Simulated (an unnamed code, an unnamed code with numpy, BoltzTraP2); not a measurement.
# LuSb (invented, started as zincblende): polar coupling, polarons and model mobilities

Aim: how strongly do carriers in LuSb (invented, started as zincblende) couple to the lattice, and what mobility can be expected? The cell was relaxed beforehand at this level; its volume lies 30.1 % under that of the starting entry.

Program: the unnamed code. Level of theory: DFT PBEsol, scalar-relativistic, plane waves, PAW. Results are calculated unless marked as measured.

Most raw output is cut from this account.

## (1) The starting structure

The structure is cubic, space group F-43m (No. 216). The conventional cell has a = 6.745 Å, b = 6.745 Å, c = 6.745 Å, α = 90.00°, β = 90.00°, γ = 90.00°. Nearest to Lu lie 4 Sb at 2.92 Å. Nearest to Sb lie 4 Lu at 2.92 Å. Farther neighbours are not listed.

## (2) Tighter thresholds

The runs that follow take small differences, which need a base closer to rest than an ordinary relaxation gives.

input.yaml

```yaml
crystal:
  lattice:
    - [0.0, 3.3726785384, 3.3726785384]
    - [3.3726785384, 0.0, 3.3726785384]
    - [3.3726785384, 3.3726785384, 0.0]
  atoms:
    - { symbol: Lu, position: [0.0, 0.0, 0.0] }
    - { symbol: Sb, position: [0.75, 0.75, 0.75] }
kpoints:
  mp_grid: { grid: [8, 8, 8] }
hamiltonian:
  xc: pbesol
scf:
  occupations: { method: fixed }
output:
  forces: true
  stress: true
  eigenvalues: true
relax:
  adjacent_minimum: "off"
  f_tol: 0.001
  max_steps: 60
  cell: { stress_tol: 0.01 }
```

The run is started by

```bash
$ dft run input.yaml --threads 2 --pin off --max-ram 5120MiB --backend cpu --events-out ev --progress --plain --runs-dir out
```

It took 14 s on 2 threads of Arm Neoverse V2, shared host; peak memory 0.4 GiB.

Little changed from the start: no atom moved by 0.005 Å and no cell edge by 0.1 %.

This step gave:

| Property | Result |
| --- | --- |
| free energy | -21020.4252 eV |
| pressure | -1.10e-5 GPa |
| energy per atom | -10510.2126 eV |
| volume per atom | 38.34 Å³ |
| VBM k | 0, -0.5, -0.5 |
| CBM k | 0, -0.5, -0.5 |
| gap on the ground-state mesh | 1.450 eV |
| direct gap on the ground-state mesh | 1.450 eV |

## (3) Curvature at the band edges

Central differences along 13 directions give the curvature at each extremum. Two step lengths are used, which the caption names.

input.yaml

```yaml
crystal:
  lattice:
    - [0.0, 3.3719777722, 3.3719777722]
    - [3.3719777722, 0.0, 3.3719777722]
    - [3.3719777722, 3.3719777722, 0.0]
  atoms:
    - { symbol: Lu, position: [0.0, 0.0, 0.0] }
    - { symbol: Sb, position: [0.75, 0.75, 0.75] }
kpoints:
  mp_grid: { grid: [8, 8, 8] }
hamiltonian:
  xc: pbesol
scf:
  occupations: { method: gaussian, width: 0.01 }
  n_extra_bands: 8
output:
  eigenvalues: true
  eigenstates:
    kpoints:
      - [0.0, -0.5, -0.5]
      - [0.0, -0.495706665, -0.495706665]
      - [0.004293335, -0.5, -0.495706665]
      - [0.004293335, -0.495706665, -0.5]
      - [0.003035847, -0.496964153, -0.493928307]
      - [-0.003035847, -0.496964153, -0.5]
      - [0.003035847, -0.493928307, -0.496964153]
      - [-0.003035847, -0.5, -0.496964153]
      [... 98 more points cut here ...]
checkpoint:
  read: start.run
  write: ck
  compress: false
  write_wavefunctions: false
  write_every: 100000
```

It took 14 s on 2 threads; peak memory 0.38 GiB.

Numbers from this step:

| Property | Result |
| --- | --- |
| gap | 1.450 eV |
| least direct gap at the extrema | 1.450 eV |

Principal masses from central differences at 0.008 and 0.03 1/Å; none where several bands meet, where no mass tensor could be fitted or where the gap at the point is too small for a parabola. Band extrema:

| band | point | k1 | k2 | k3 | valleys in the zone | degeneracy | E - E_VBM (eV) | direct gap there (eV) | m1 (m_e) | m2 (m_e) | m3 (m_e) | DOS mass of one valley (m_e) | conductivity mass (m_e) | non-parabolicity (1/eV) |
| --- | --- | --- | --- | --- | --- | --- | --- | --- | --- | --- | --- | --- | --- | --- |
| conduction | X | 0 | -0.5 | -0.5 | 3 | 1 | 1.45 | 1.45 | 1.18 | 1.18 | 1.26 | 1.21 | 1.21 | - |
| valence | X | 0 | -0.5 | -0.5 | 3 | 2 | 0 | 1.45 | - | - | - | - | - | - |

The refined gap is 1.450 eV, within a few meV of the value on the ground-state mesh. Spin–orbit coupling is left out, and with these heavy atoms it can move the edges and change the masses.

## (4) Deformation potentials

Levels of different cells share no zero. Differences between bands need none; single edges are taken against the potential at the nuclei and a deep semicore band.

This step: DFT PBEsol, scalar-relativistic, plane waves, PAW (unnamed code with numpy post-processing).

Numbers from this step:

```
bulk modulus                            : 42.2 GPa
conduction volume potential             : 4.088 eV, from the deepest semicore band
valence volume potential                : 2.704 eV, from the deepest semicore band
C11                                     : 44.6 GPa
C12                                     : 40.9 GPa
C44                                     : 6.3 GPa
Ξu of the X valleys                     : -1.731 eV, Herring-Vogt Xi_u of that conduction valley
volume deformation potential of the gap : 1.385 eV, dE_gap/dlnV
pressure coefficient of the gap         : -32.8 meV/GPa
```

Central differences at +-0.005; hydro per unit volume strain; trig: xy = yz = xz; mean over a degenerate set; potential at the nuclei: smooth potential under a Gaussian of 0.2 Å, mean over atoms; neither reference gives absolute potentials. Deformation, by row:

| strain | band | point | kx (Å⁻¹) | ky (Å⁻¹) | kz (Å⁻¹) | dE/d(strain), from the electrostatic potential at the nuclei (eV) | the same from the deepest semicore band (eV) | lowest branch less the mean (eV) | highest branch less the mean (eV) |
| --- | --- | --- | --- | --- | --- | --- | --- | --- | --- |
| hydro | conduction | X | -0.932 | 0 | 0 | 2.718 | 4.088 | - | - |
| hydro | valence | X | -0.932 | 0 | 0 | 1.333 | 2.704 | 0 | 0 |
| zz | conduction | X | -0.932 | 0 | 0 | 3.315 | 4.671 | - | - |
| zz | conduction | X | 0 | 0 | -0.932 | 1.584 | 2.94 | - | - |
| zz | valence | X | -0.932 | 0 | 0 | 0.007 | 1.363 | -0.608 | 0.608 |
| zz | valence | X | 0 | 0 | -0.932 | 4.035 | 5.39 | 0 | 0 |
| trig | conduction | X | -0.932 | 0 | 0 | -0.005 | -0.004 | - | - |
| trig | valence | X | -0.932 | 0 | 0 | 0.005 | 0.005 | -6.817 | 6.817 |

One per cent more volume, by uniform scaling, moves the gap of 1.45 eV by +14 meV.

## (5) Zone-centre phonons and dielectric response

The response to fields and displacements at Γ gives ε∞, the Born charges and the optical modes.

This step: DFT PBEsol, scalar-relativistic, plane waves, PAW (unnamed code).

input.yaml, the sections that differ from step 3:

```yaml
scf:
  occupations: { method: fixed }
output:
  eigenvalues: true
phonons:
  method: dfpt
  dielectric: true
  rigid_motions: translations
# crystal, kpoints, hamiltonian: as in step 3
# checkpoint: removed
```

Elapsed: 91 s, on 2 threads; peak memory 0.94 GiB.

This step gave:

| Item | Value |
| --- | --- |
| VBM k | -0.5, 0, -0.5 |
| CBM k | -0.5, 0, -0.5 |
| Γ frequencies | 0, 0, 0, 148.7, 148.7, 148.7 cm⁻¹ (negative: imaginary), no LO-TO term |
| point group | -43m |

ε∞:

```
7.99 0.00 0.00
0.00 7.99 0.00
0.00 0.00 7.99
```

ε₀ (ions relaxed, fixed cell):

```
10.77  0.00  0.00
 0.00 10.77  0.00
 0.00  0.00 10.77
```

Born charge (rows field, columns displacement) (e), principal values of the symmetric part by kind of site:

| atom | atoms with these values | low | middle | high | mean |
| --- | --- | --- | --- | --- | --- |
| Lu1 | 1 | 2.62 | 2.62 | 2.62 | 2.62 |
| Sb2 | 1 | -2.62 | -2.62 | -2.62 | -2.62 |

In full for Sb2:

```
-2.62  0.00  0.00
 0.00 -2.62  0.00
 0.00  0.00 -2.62
```

Transverse modes. Infrared lines, with heights relative to the strongest:

| position (cm⁻¹) | label | IR intensity ((D/A)^2/amu), degenerate modes summed, relative |
| --- | --- | --- |
| 149 | T2 | 100 |

No LO-TO term; unit eigenvectors of the mass-weighted matrix. Modes at Γ, with each element's share of the kinetic energy:

| mode | frequency (cm⁻¹) | symmetry | Lu % | Sb % |
| --- | --- | --- | --- | --- |
| 1 | 0.0 | T2 | 59 | 41 |
| 2 | 0.0 | T2 | 59 | 41 |
| 3 | 0.0 | T2 | 59 | 41 |
| 4 | 148.7 | T2 | 41 | 59 |
| 5 | 148.7 | T2 | 41 | 59 |
| 6 | 148.7 | T2 | 41 | 59 |

Displacements in mode 5 (148.7 cm⁻¹), the largest set to 1:
```
Lu1  0.00 -0.70 -0.03
Sb2  0.00  1.00  0.05
```

The ions raise the dielectric constant from 7.99 to 10.8, as means over the axes. At Γ itself the modes leave out the LO-TO term; with it the longitudinal polar modes lie above their transverse partners.

## (6) Polaron and mobility models

The masses and dielectric data now enter closed formulas: Feynman's polaron for polar coupling.

This step: DFT PBEsol, scalar-relativistic, plane waves, PAW (unnamed code with numpy post-processing).

This step gave:

```yaml
froehlich_estimate_of_the_gap_shift: -48.2 meV, zero-point, weak-coupling estimate
```

Isotropic Froehlich model, one effective LO mode; binding, v, w, mass and radius near 0 K, while the mobility takes v and w at 300 K. Polarons, by row:

| carrier | Froehlich alpha | alpha hw (meV) | Feynman binding energy (meV) | v | w | model mass v²/w² (band masses) | radius (Å) | Hellwarth mobility at 300 K (cm²/Vs) |
| --- | --- | --- | --- | --- | --- | --- | --- | --- |
| electron | 0.894 | 19.1 | 19.4 | 3.05 | 2.83 | 1.16 | 32.6 | 31.2 |
| hole | 1.36 | 29.1 | 29.7 | 3.11 | 2.77 | 1.26 | 17.3 | 8.61 |

Polar modes alone. Electron mobility, Hellwarth polaron against temperature:

| temperature (K) | electron mobility, Hellwarth polaron (cm²/Vs) |
| --- | --- |
| 100 | 110 |
| 150 | 59.4 |
| 200 | 43.5 |
| 300 | 31.2 |
| 400 | 25.7 |
| 500 | 22.5 |
| 700 | 18.8 |

Polar modes alone. The hole mobility, Hellwarth polaron by temperature:

| temperature (K) | hole mobility, Hellwarth polaron (cm²/Vs) |
| --- | --- |
| 100 | 29.7 |
| 150 | 16.1 |
| 200 | 11.9 |
| 300 | 8.61 |
| 400 | 7.18 |
| 500 | 6.33 |
| 700 | 5.32 |

Formulas: α = (e²/4πε₀ħ)(1/ε∞ − 1/ε₀)√(m/2ħω) with the density-of-states mass of one valley; Feynman's variational v and w at temperature (Ōsaka), with Hellwarth's mobility on the conductivity mass; acoustic rate ∝ D² kT g(E)/C; Brooks–Herring impurities; elastic rates added at each energy, and the polar term solved with its in-scattering on Rode's ladder of energies E ± ħω; hydrogenic level 13.6 eV · m/ε₀² on the conductivity mass.

The models took:

| Property | Result |
| --- | --- |
| masses from | DFT PBEsol, scalar-relativistic, plane waves, PAW  |
| coupling from | DFT PBEsol, scalar-relativistic, plane waves, PAW  |
| ε∞ | 7.992  |
| ε static | 10.77  |
| LO energy | 21.41 meV, effective (Hellwarth-Biaggio B) |
| longitudinal modulus | 48.2 GPa |
| potential reference | deepest semicore band  |
| electron DOS mass | 1.21 m_e, one valley and band |
| electron conductivity mass | 1.21 m_e |
| electron valleys or bands | 3  |
| hole DOS mass | 2.79 m_e, one valley and band |
| hole conductivity mass | 2.66 m_e |
| hole valleys or bands | 6  |

## (7) Summary of results

```yaml
electron_polaron: α = 0.894, binding 19.4 meV, Hellwarth mobility (polar modes) 31.2 cm²/Vs at 300 K
hole_polaron: α = 1.36, binding 29.7 meV, Hellwarth mobility (polar modes) 8.61 cm²/Vs at 300 K
froehlich_estimate_of_the_gap_shift: -48.2 meV, zero-point, weak-coupling estimate
```

In words: The electron couples weakly to the polar modes (α under 1), and a band picture holds. The hole couples with intermediate strength, and forms a large polaron of raised mass. No relaxation-time mobility is given for the electron: the model takes no shear part into its acoustic potential for this edge. No relaxation-time mobility is given for the hole: the model takes no shear part into its acoustic potential for this edge. The continuum model cannot tell whether a carrier traps itself on a few atoms, as holes do in many halides and oxides. These are closed-form models on parabolic, isotropic bands, good for trends. They leave out intervalley, optical deformation and piezoelectric scattering, so where polar coupling is weak the mobilities can be several times too high, for holes up to ten times. Semilocal functionals usually give gaps that are too small, and light masses that are too light along with them. Spin–orbit coupling is left out, which can shift and split bands of the heavier elements. The structure was built on a prototype and is not known to exist; its stability against other structures was not tested.

[Launcher and loader lines and one remark on files are left out of these logs.]

[Logs are printed without paths, hosts, clocks, repeated set-up lines and the standing remarks that a program may print on its own settings, such as how far it seeks lower states.]

[Hosts, paths, dates, database ids (printed as entryN), source tags and the programs' standing remarks are cut or masked in the printed files.]
